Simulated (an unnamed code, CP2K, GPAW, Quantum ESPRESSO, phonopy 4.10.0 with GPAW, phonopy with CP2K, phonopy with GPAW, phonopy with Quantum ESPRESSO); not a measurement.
# GeH2 (Fm-3m): phonons from several programs, part 2 of 3

Aim: the phonons of GeH2 (Fm-3m) from the forces of several programs and bases.

Quantum ESPRESSO 7.5; DFT LDA, plane waves, GBRV ultrasoft pseudopotentials (first level; the others are named where they enter).

So far, highest frequency (cm⁻¹): step 5 (force constants by phonopy, Quantum ESPRESSO LDA (own cell)) 779.

The structure was built from a prototype and need not be the compound's stable phase.

### Step 8. From forces to phonons, GPAW LDA (own cell)

Level of this step: DFT LDA, scalar-relativistic, plane waves, GPAW PAW setups (phonopy 4.10.0 with GPAW).

phonons.py reads:

```python
import numpy as np
import phonopy

ph = phonopy.load('phonopy_disp.yaml', produce_fc=False, is_nac=False)
f = np.load('forces.npy')
ph.forces = f - f.mean(axis=1, keepdims=True)
ph.produce_force_constants()
ph.symmetrize_force_constants()
ph.run_mesh([2, 2, 2], is_gamma_center=True)
for q, w, x in zip(ph.mesh.qpoints, ph.mesh.weights, ph.mesh.frequencies):
    print('q', np.round(q, 4), 'weight', w, 'THz', np.round(x, 3))
ph.run_mesh([15, 15, 15], is_gamma_center=True)
ph.run_thermal_properties(temperatures=[100, 300], cutoff_frequency=0.05)
for t, F, S, C in zip(*ph.thermal_properties.thermal_properties):
    print(f'T {t:.0f} K  F {F:.3f} kJ/mol  S {S:.3f} J/K/mol  Cv {C:.3f} J/K/mol')
```

On the command line:

```
$ python phonons.py
```

The program printed:

```text
q [0. 0. 0.] weight 1 THz [-13.015 -13.015 -13.015  -0.      0.      0.     24.574  24.574  24.574]
q [-0.5  0.   0. ] weight 4 THz [-7.163 -7.163  2.46   2.46   2.607  6.433 15.538 15.538 19.221]
q [-0.5 -0.5  0. ] weight 3 THz [-19.061 -19.061  -9.864   0.454   0.454   5.105  20.094  20.094  23.323]
T 100 K  F 12.718 kJ/mol  S 15.359 J/K/mol  Cv 15.694 J/K/mol
T 300 K  F 6.977 kJ/mol  S 40.564 J/K/mol  Cv 32.065 J/K/mol
```

Numbers from this step:

```yaml
share_of_modes_beyond_3i_cm_minus1_on_the_dense_interpolated_mesh: 0.3867
lowest_frequency_on_the_path: -635.8 cm⁻¹
highest_optical_zone_centre_mode_no_lo_to_term: 819.7 cm⁻¹
lowest_optical_zone_centre_mode: -434.1 cm⁻¹
lowest_mode_on_the_q_mesh_acoustic_ones_at_the_zone_centre_apart: -635.8 cm⁻¹
```

No LO-TO term; unit eigenvectors of the mass-weighted matrix. Modes at Γ, with each element's share of the kinetic energy (negative means imaginary):

```tsv
mode	frequency (cm⁻¹)	symmetry	Ge %	H %
1	-434.1	T1u	3	97
2	-434.1	T1u	3	97
3	-434.1	T1u	3	97
4	0.0	T1u	97	3
5	0.0	T1u	97	3
6	0.0	T1u	97	3
7	819.7	T2g	0	100
8	819.7	T2g	0	100
9	819.7	T2g	0	100
```

Displacements in mode 2 (-434.1 cm⁻¹), the largest set to 1:
```
Ge1  0.00 -0.03 -0.02
H2   0.00  1.00  0.83
H3   0.00  1.00  0.83
```

Displacements in mode 8 (819.7 cm⁻¹), the largest set to 1:
```
Ge1  0.00  0.00  0.00
H2  -0.05 -1.00  0.09
H3   0.05  1.00 -0.09
```

Frequencies (cm⁻¹) at each irreducible wavevector; negative means imaginary. Frequencies by wavevector:

```tsv
q (fractions)	star	mode 1	mode 2	mode 3	mode 4	mode 5	mode 6	mode 7	mode 8	mode 9
0 0 0	1	-434.1	-434.1	-434.1	0	0	0	819.7	819.7	819.7
-0.5 0 0	4	-238.9	-238.9	82.05	82.05	86.95	214.6	518.3	518.3	641.1
-0.5 -0.5 0	3	-635.8	-635.8	-329	15.14	15.14	170.3	670.3	670.3	778
```

Phonopy, no LO-TO term. Phonon branches along the path, in cm⁻¹:

```tsv
point	branch 1	branch 2	branch 3	branch 4	branch 5	branch 6	branch 7	branch 8	branch 9
Γ	-434	-434	-434	0	0	0	820	820	820
halfway	-540	-540	-32	-32	102	466	535	752	752
X	-636	-636	-329	15	15	170	670	670	778
halfway	-604	-595	-359	-20	54	165	647	655	772
U	-501	-469	-420	-47	96	149	579	608	757
jump to K	-501	-469	-420	-47	96	149	579	608	757
halfway	-515	-209	40	102	114	195	576	627	760
Γ	-434	-434	-434	0	0	0	820	820	820
halfway	-374	-374	-297	22	22	114	700	700	741
L	-239	-239	82	82	87	215	518	518	641
halfway	-396	-379	-127	74	98	174	411	646	675
W	-514	-490	18	68	68	192	192	721	737
halfway	-599	-527	-386	16	65	159	572	688	765
X	-636	-636	-329	15	15	170	670	670	778
```

The phonon branches as a text plot (rows in cm⁻¹):

```
    789 |******     ******      ************                 ****
    729 |   *  *****      ******  *        ***         ******
    668 |    *   ********        *           ***********     ****
    607 |     *         **      *             **     *        *
    547 |      **         ***  **               *****        *
    486 |      *            ** *                   **
    426 |       *             *                      **     *
    365 |     *              **
    304 |        *           ***                       *   *
    244 |                                        *      **
    183 |    *    *******      **              ** *********  ****
    122 |   *  ***       **********        ****      ****  **
     62 |  *  *   *    ***   ********   ***   ************* ****
      1 |****   ********         *************            *******
    -60 |    ***        ******                     *    **
   -120 |    *                **               *    ****
   -181 |                   *   **            *            *
   -242 |          *                         *  ****
   -302 |   *       **      *    **         * **    *           *
   -363 |  *          *** **      **      ****       **     * **
   -424 |***             ***        ********          **    **
   -484 |   ***          *****   ***                   ***** *
   -545 |      **       **    ***                          ** *
   -605 |        ********                                    ****
         Γ           X  U|K            Γ         L        W     X
```

The phonon density of states has structure finer than the step of the table below, so its rows give means over 50 cm⁻¹, whole bins alone (the curve runs from -645 to 854 cm⁻¹). Peaks (cm⁻¹: height): Ge -31.9: 0.0177, 81.2: 0.0130, 147.2: 0.0194; H -493.9: 0.00861, 722.3: 0.0144.

Phonopy on the run's constants, 21x21x21 mesh, Gaussian sigma 10.7 cm-1. Table of phonon density of states by wavenumber; means over each step; values in 1/cm⁻¹/cell:

```tsv
wavenumber (cm⁻¹)	Ge	H
-600	0	0.00278
-550	6.7e-6	0.00561
-500	2.9e-5	0.00838
-450	5.2e-5	0.00765
-400	6.4e-5	0.00619
-350	8.2e-5	0.00494
-300	1.4e-4	0.00415
-250	2.8e-4	0.00332
-200	4.1e-4	0.00232
-150	8.5e-4	0.00145
-100	0.00222	0.00126
-50	0.0111	5.5e-4
0	0.00835	2.2e-4
50	0.00905	6.1e-4
100	0.0113	0.00124
150	0.0140	0.00142
200	0.00167	0.00190
250	1.7e-4	0.00187
300	5.9e-5	0.00181
350	3.1e-5	0.00202
400	2.1e-5	0.00220
450	1.6e-5	0.00284
500	1.0e-5	0.00480
550	1.0e-5	0.00669
600	1.0e-5	0.00694
650	1.1e-5	0.00999
700	1.3e-5	0.0136
750	6.1e-6	0.0106
800	0	0.00234
```

The thermal lines of the log leave the imaginary modes out and are not taken as results.

The top of the spectrum, reached at another wavevector, goes from 779 cm⁻¹ in the first level to 820 cm⁻¹, in a cell 0.3 % larger.

### Step 9. The two compared: Quantum ESPRESSO LDA GBRV ultrasoft 45 (own cell) and GPAW LDA 650 (own cell)

Modes are matched by rank at each shared wavevector, so modes of unlike symmetry can be paired where their order differs.

Numbers from this step:

| Property | Result |
| --- | --- |
| root-mean-square difference | 105.8 cm⁻¹ |
| largest difference | 402.1 cm⁻¹ |
| root-mean-square difference on the path | 61 cm⁻¹ |
| largest difference on the path | 402 cm⁻¹ |

The 12 of 24 modes that differ most. Frequencies side by side:

```tsv
q (reciprocal lattice)	mode	Quantum ESPRESSO LDA GBRV ultrasoft 45 (own cell) (cm⁻¹)	GPAW LDA 650 (own cell) (cm⁻¹)
0 0 0	7	756.6	819.7
0 0 0	8	756.6	819.7
0 0 0	9	756.6	819.7
-0.5 0 0	1	-422.9	-238.9
-0.5 0 0	2	-422.9	-238.9
-0.5 0 0	3	-320	82.05
-0.5 0 0	4	28.22	82.05
-0.5 0 0	5	28.22	86.95
-0.5 0 0	7	468.6	518.3
-0.5 0 0	8	468.6	518.3
-0.5 -0.5 0	4	-38.64	15.14
-0.5 -0.5 0	5	-38.64	15.14
```

Lines: Quantum ESPRESSO LDA GBRV ultrasoft 45 (own cell). The phonon branches at the labelled points (cm⁻¹):

```tsv
point	branch 1	branch 2	branch 3	branch 4	branch 5	branch 6	branch 7	branch 8	branch 9
Γ	-464	-464	-464	0	0	0	757	757	757
halfway	-551	-551	-46	-46	92	423	464	692	692
X	-589	-589	-310	-39	-39	172	657	657	779
halfway	-565	-556	-348	-48	34	166	630	638	766
U	-490	-458	-422	-67	86	150	549	580	735
K	-490	-458	-422	-67	86	150	549	580	735
halfway	-547	-298	-129	-5	87	128	491	553	691
Γ	-464	-464	-464	0	0	0	757	757	757
halfway	-436	-436	-370	4	4	105	624	624	674
L	-423	-423	-320	28	28	176	469	469	608
halfway	-446	-432	-265	30	63	156	376	598	634
W	-507	-481	-52	-52	-44	190	190	696	713
halfway	-567	-495	-379	-41	49	160	554	667	755
X	-589	-589	-310	-39	-39	172	657	657	779
```

The same for GPAW LDA 650 (own cell):

```tsv
point	branch 1	branch 2	branch 3	branch 4	branch 5	branch 6	branch 7	branch 8	branch 9
Γ	-434	-434	-434	0	0	0	820	820	820
X	-636	-636	-329	15	15	170	670	670	778
U	-501	-469	-420	-47	96	149	579	608	757
K	-501	-469	-420	-47	96	149	579	608	757
Γ	-434	-434	-434	0	0	0	820	820	820
L	-239	-239	82	82	87	215	518	518	641
W	-514	-490	18	68	68	192	192	721	737
X	-636	-636	-329	15	15	170	670	670	778
```

The first set of phonon branches as a text plot (rows in cm⁻¹):

```
    789 |           ****                                      ***
    729 |******    *    *****    **********              *****
    668 |   *  ********      **** **      ****         **********
    607 |    *   *     ***       *          ***********       **
    547 |     * *        ***    **            *      *
    486 |      *          ***  **              ******        *
    426 |      *            **                      **      *
    365 |       *             **                      *
    304 |     *              **                        *   *
    244 |        *           ***                        **
    183 |         ********                      ***********  ****
    122 |   **  **        *********         ****           **
     62 |  *   *       ***    *******   ****       ******* ****
      1 |***          *         *  ********************        *
    -60 |   **************** *   ***                      *******
   -120 |         *         *** *                       **
   -181 |    *               *                         *   *
   -242 |          *        *  * *                    *
   -302 |           ***         *             ********         **
   -363 |   *          ** ***    **         **              * *
   -424 | **             ***      ***   ***************     **
   -484 |****            ****      *******             ***** *
   -545 |    *****     **    ******                         ****
   -605 |         *****                                        **
         Γ           X   K             Γ         L        W     X
```

Differences on the mesh leave out the acoustic modes at Γ and count each listed wavevector once.

The largest difference on the solved modes is 402.1 cm⁻¹, 52 % of the first level's highest frequency, between 320i and 82 cm⁻¹ as paired by rank.

### Step 10. Displaced cells, GPAW LDA szp(dzp)

Atomic orbitals (szp(dzp)) on a grid make a smaller and less complete basis than plane waves.

This step: DFT LDA, scalar-relativistic, numerical atomic orbitals (szp(dzp)), GPAW PAW setups (GPAW 26.7.0).

forces.py reads:

```python
import os
import numpy as np
from ase.io import read, write
from gpaw import GPAW, FermiDirac
from glob import glob
from ase.parallel import parprint, world

def calculator(label):
    return GPAW(mode='lcao', basis='szp(dzp)', h=0.14, xc='LDA', kpts={'size': (7, 7, 7), 'gamma': True},
                occupations=FermiDirac(0.1), convergence={'density': 1e-7}, maxiter=200, txt=label + '.txt')

forces = []
for name in sorted(glob('POSCAR-*')):
    atoms = read(name, format='vasp')
    atoms.calc = calculator(name.replace('POSCAR', 'disp'))
    forces.append(atoms.get_forces())
    parprint(name, 'energy', round(atoms.get_potential_energy(), 6), 'eV  largest force', round(float(abs(forces[-1]).max()), 5), 'eV/A', flush=True)
if world.rank == 0:
    np.save('forces.npy', np.array(forces))
```

POSCAR reads:

```
Ge H 
 1.0000000000000000
     0.0000000000000000    2.3834950000000004    2.3834949999999999
     2.3834949999999995    0.0000000000000000    2.3834949999999999
     2.3834949999999999    2.3834950000000004    0.0000000000000000
 Ge  H  
   1   2
Direct
  0.0000000000000000  0.0000000000000000  0.0000000000000000
  0.2499999999999999  0.2500000000000001  0.2500000000000001
  0.7500000000000000  0.7500000000000000  0.7500000000000001
```

displace.py reads:

```python
import phonopy
from phonopy.interface.calculator import read_crystal_structure, write_supercells_with_displacements

cell, info = read_crystal_structure('POSCAR', interface_mode='vasp')
ph = phonopy.Phonopy(cell, supercell_matrix=[2, 2, 2], primitive_matrix='P')
ph.generate_displacements(distance=0.01)
write_supercells_with_displacements('vasp', ph.supercell, ph.supercells_with_displacements)
ph.save('phonopy_disp.yaml')
print(len(ph.supercells_with_displacements), 'displaced supercells of', len(ph.supercell), 'atoms')
```

On the command line:

```
$ python displace.py
$ mpirun -n 8 gpaw python forces.py
```

The program printed:

```text
POSCAR-001 energy -80.20855 eV  largest force 0.02146 eV/A
POSCAR-002 energy -80.208585 eV  largest force 0.00861 eV/A
```

Worked out from the results:

```yaml
net_force_left_over_by_displaced_cell: 0.00223, 0.00309 eV/Å
```

The largest force components lie between 0.0086 and 0.021 eV/Å. The forces don't sum to zero: up to 0.0031 eV/Å is left over, a ripple of the grid that the frequencies inherit.

### Step 11. From forces to phonons, GPAW LDA szp(dzp)

phonons.py is that of step 8.

On the command line:

```
$ python phonons.py
```

The program printed:

```text
q [0. 0. 0.] weight 1 THz [-11.304 -11.304 -11.304  -0.     -0.      0.     28.6    28.6    28.6  ]
q [-0.5  0.   0. ] weight 4 THz [-2.004 -2.004  5.621  9.222  9.222 13.609 20.845 20.845 23.911]
q [-0.5 -0.5  0. ] weight 3 THz [-16.795 -16.795   1.748   1.748   5.516   7.418  25.21   25.21   27.683]
T 100 K  F 17.716 kJ/mol  S 19.512 J/K/mol  Cv 18.782 J/K/mol
T 300 K  F 10.701 kJ/mol  S 48.608 J/K/mol  Cv 36.410 J/K/mol
```

Numbers from this step:

```yaml
share_of_modes_beyond_3i_cm_minus1_on_the_dense_interpolated_mesh: 0.255
lowest_frequency_on_the_path: -560.2 cm⁻¹
highest_optical_zone_centre_mode_no_lo_to_term: 954.0 cm⁻¹
lowest_optical_zone_centre_mode: -377.1 cm⁻¹
lowest_mode_on_the_q_mesh_acoustic_ones_at_the_zone_centre_apart: -560.2 cm⁻¹
```

No LO-TO term; unit eigenvectors of the mass-weighted matrix. The modes at Γ (shares of kinetic energy by element, %) (negative means imaginary):

```tsv
mode	frequency (cm⁻¹)	symmetry	Ge %	H %
1	-377.1	T1u	3	97
2	-377.1	T1u	3	97
3	-377.1	T1u	3	97
4	0.0	T1u	97	3
5	0.0	T1u	97	3
6	0.0	T1u	97	3
7	954.0	T2g	0	100
8	954.0	T2g	0	100
9	954.0	T2g	0	100
```

Displacements in mode 3 (-377.1 cm⁻¹), the largest set to 1:
```
Ge1  0.00 -0.03  0.00
H2   0.00  1.00  0.01
H3   0.00  1.00  0.01
```

Displacements in mode 7 (954.0 cm⁻¹), the largest set to 1:
```
Ge1  0.00  0.00  0.00
H2   0.00  1.00  0.08
H3   0.00 -1.00 -0.08
```

Frequencies (cm⁻¹) at each irreducible wavevector; negative means imaginary. Frequencies by wavevector:

```tsv
q (fractions)	star	mode 1	mode 2	mode 3	mode 4	mode 5	mode 6	mode 7	mode 8	mode 9
0 0 0	1	-377.1	-377.1	-377.1	0	0	0	954	954	954
-0.5 0 0	4	-66.86	-66.86	187.5	307.6	307.6	453.9	695.3	695.3	797.6
-0.5 -0.5 0	3	-560.2	-560.2	58.3	58.3	184	247.4	840.9	840.9	923.4
```

The thermal lines of the log leave the imaginary modes out and are not taken as results.

The top of the spectrum, reached at another wavevector, goes from 779 cm⁻¹ in the first level to 954 cm⁻¹ in the same cell.

### Step 12. Side by side: Quantum ESPRESSO LDA GBRV ultrasoft 45 (own cell) and GPAW LDA szp(dzp)

Modes are paired by rank here, not by symmetry.

Worked out from the results:

```yaml
root_mean_square_difference: 233.9 cm⁻¹
largest_difference: 507.5 cm⁻¹
root_mean_square_difference_on_the_path: 201.3 cm⁻¹
largest_difference_on_the_path: 511.5 cm⁻¹
```

The 12 of 24 modes that differ most. Frequencies side by side:

```tsv
q (reciprocal lattice)	mode	Quantum ESPRESSO LDA GBRV ultrasoft 45 (own cell) (cm⁻¹)	GPAW LDA szp(dzp) (cm⁻¹)
0 0 0	7	756.6	954
0 0 0	8	756.6	954
-0.5 0 0	1	-422.9	-66.86
-0.5 0 0	2	-422.9	-66.86
-0.5 0 0	3	-320	187.5
-0.5 0 0	4	28.22	307.6
-0.5 0 0	5	28.22	307.6
-0.5 0 0	6	175.9	453.9
-0.5 0 0	7	468.6	695.3
-0.5 0 0	8	468.6	695.3
-0.5 -0.5 0	3	-309.7	58.3
-0.5 -0.5 0	5	-38.64	184
```

Lines: Quantum ESPRESSO LDA GBRV ultrasoft 45 (own cell). Phonon branches along the path, in cm⁻¹:

```tsv
point	branch 1	branch 2	branch 3	branch 4	branch 5	branch 6	branch 7	branch 8	branch 9
Γ	-464	-464	-464	0	0	0	757	757	757
halfway	-551	-551	-46	-46	92	423	464	692	692
X	-589	-589	-310	-39	-39	172	657	657	779
halfway	-565	-556	-348	-48	34	166	630	638	766
U	-490	-458	-422	-67	86	150	549	580	735
K	-490	-458	-422	-67	86	150	549	580	735
halfway	-547	-298	-129	-5	87	128	491	553	691
Γ	-464	-464	-464	0	0	0	757	757	757
halfway	-436	-436	-370	4	4	105	624	624	674
L	-423	-423	-320	28	28	176	469	469	608
halfway	-446	-432	-265	30	63	156	376	598	634
W	-507	-481	-52	-52	-44	190	190	696	713
halfway	-567	-495	-379	-41	49	160	554	667	755
X	-589	-589	-310	-39	-39	172	657	657	779
```

The same for GPAW LDA szp(dzp):

```tsv
point	branch 1	branch 2	branch 3	branch 4	branch 5	branch 6	branch 7	branch 8	branch 9
Γ	-377	-377	-377	0	0	0	954	954	954
X	-560	-560	58	58	184	247	841	841	923
U	-357	-290	-168	25	117	160	752	781	909
K	-357	-290	-168	25	117	160	752	781	909
Γ	-377	-377	-377	0	0	0	954	954	954
L	-67	-67	188	308	308	454	695	695	798
W	-354	-334	60	137	137	452	452	884	891
X	-560	-560	58	58	184	247	841	841	923
```

The first set of phonon branches as a text plot (rows in cm⁻¹):

```
    922 |
    858 |
    793 |           ****                                      ***
    729 |******    *    *****    **********              *****
    665 |   *  *********     **** **      *****       ***********
    600 |    *   *     ***       *          ** ********       **
    536 |     * *        ***    *             **    *        *
    472 |      *          ***  **               *****
    408 |      *            ** *                     **     *
    343 |       *            **
    279 |     *                                        **  *
    215 |        *           ***                         **
    151 |    *  *****************            ************* ******
     86 |  **  *        *****  *****     ****         ***  ***
     22 |**            *      *** *******   **************    *
    -42 | ****************   *   ******  ***              *******
   -107 |         *       ****  *                        *
   -171 |                    **                        **  *
   -235 |    *     *        *  * *                    *
   -299 |           ***         *             ********         **
   -364 |   *          ** ***    **         **              * *
   -428 | **             ***      ***** ****************    **
   -492 |*****           ****     *******              *****
   -556 |     ***********    *****                          *****
         Γ           X   K             Γ         L        W     X
```

Differences on the mesh leave out the acoustic modes at Γ and count each listed wavevector once.

The largest difference on the solved modes is 507.5 cm⁻¹, 65 % of the first level's highest frequency, between 320i and 187 cm⁻¹ as paired by rank.

### Step 13. Forces on displaced supercells, CP2K LDA DZVP-MOLOPT-SR-GTH

Gaussian orbitals (DZVP-MOLOPT-SR-GTH) carry the states and a plane-wave grid the density; both limit the forces.

This step: DFT LDA, Gaussian and plane waves, DZVP-MOLOPT-SR-GTH basis, GTH pseudopotentials (CP2K 2026.2).

forces.py reads:

```python
import os
import numpy as np
from ase.io import read, write
from ase.units import Rydberg
from ase.calculators.cp2k import CP2K
from glob import glob

INP = '''&FORCE_EVAL
 &DFT
  &XC
   &XC_FUNCTIONAL PADE
   &END
  &END
  &MGRID
   REL_CUTOFF 60
  &END
  &QS
   EPS_DEFAULT 1E-12
  &END
  &KPOINTS
   SCHEME MONKHORST-PACK 2 2 2
   GAMMA_CENTERED T
  &END
  &SCF
   EPS_SCF 2E-8
   SCF_GUESS ATOMIC
   ADDED_MOS 48
   &DIAGONALIZATION
   &END
   &MIXING
    METHOD BROYDEN_MIXING
    ALPHA 0.2
    NBUFFER 10
   &END
   &SMEAR
    METHOD FERMI_DIRAC
    ELECTRONIC_TEMPERATURE 1160
   &END
  &END
 &END
&END'''

def calculator(label):
    return CP2K(command='mpirun -n 8 cp2k.psmp -s', label=label, xc=None, basis_set='DZVP-MOLOPT-SR-GTH', basis_set_file='BASIS_MOLOPT',
                potential_file='GTH_POTENTIALS', pseudo_potential='GTH-PADE', cutoff=800 * Rydberg, max_scf=200,
                stress_tensor=False, print_level='MEDIUM', inp=INP)

forces = []
for name in sorted(glob('POSCAR-*')):
    atoms = read(name, format='vasp')
    atoms.calc = calculator(name.replace('POSCAR', 'disp'))
    forces.append(atoms.get_forces())
    print(name, 'energy', round(atoms.get_potential_energy(), 6), 'eV  largest force', round(float(abs(forces[-1]).max()), 5), 'eV/A', flush=True)
    atoms.calc.close()
np.save('forces.npy', np.array(forces))
```

POSCAR is that of step 10.

displace.py is that of step 10.

On the command line:

```
$ python displace.py
$ python forces.py
```

The program printed:

```text
POSCAR-001 energy -1104.037576 eV  largest force 0.02312 eV/A
POSCAR-002 energy -1104.037661 eV  largest force 0.00643 eV/A
```

Numbers from this step:

```
net force left over, by displaced cell : 0, 0 eV/Å
```

The largest force components lie between 0.0064 and 0.023 eV/Å.

(Part 2 of 3 ends here.)

[Host names and launcher messages were left out of these logs when they were recorded.]

[Logs are printed without paths, hosts, clocks, repeated set-up lines and the standing remarks that a program may print on its own settings, such as how far it seeks lower states.]

[Hosts, paths, dates, database ids (printed as entryN), source tags and the programs' standing remarks are cut or masked in the printed files.]
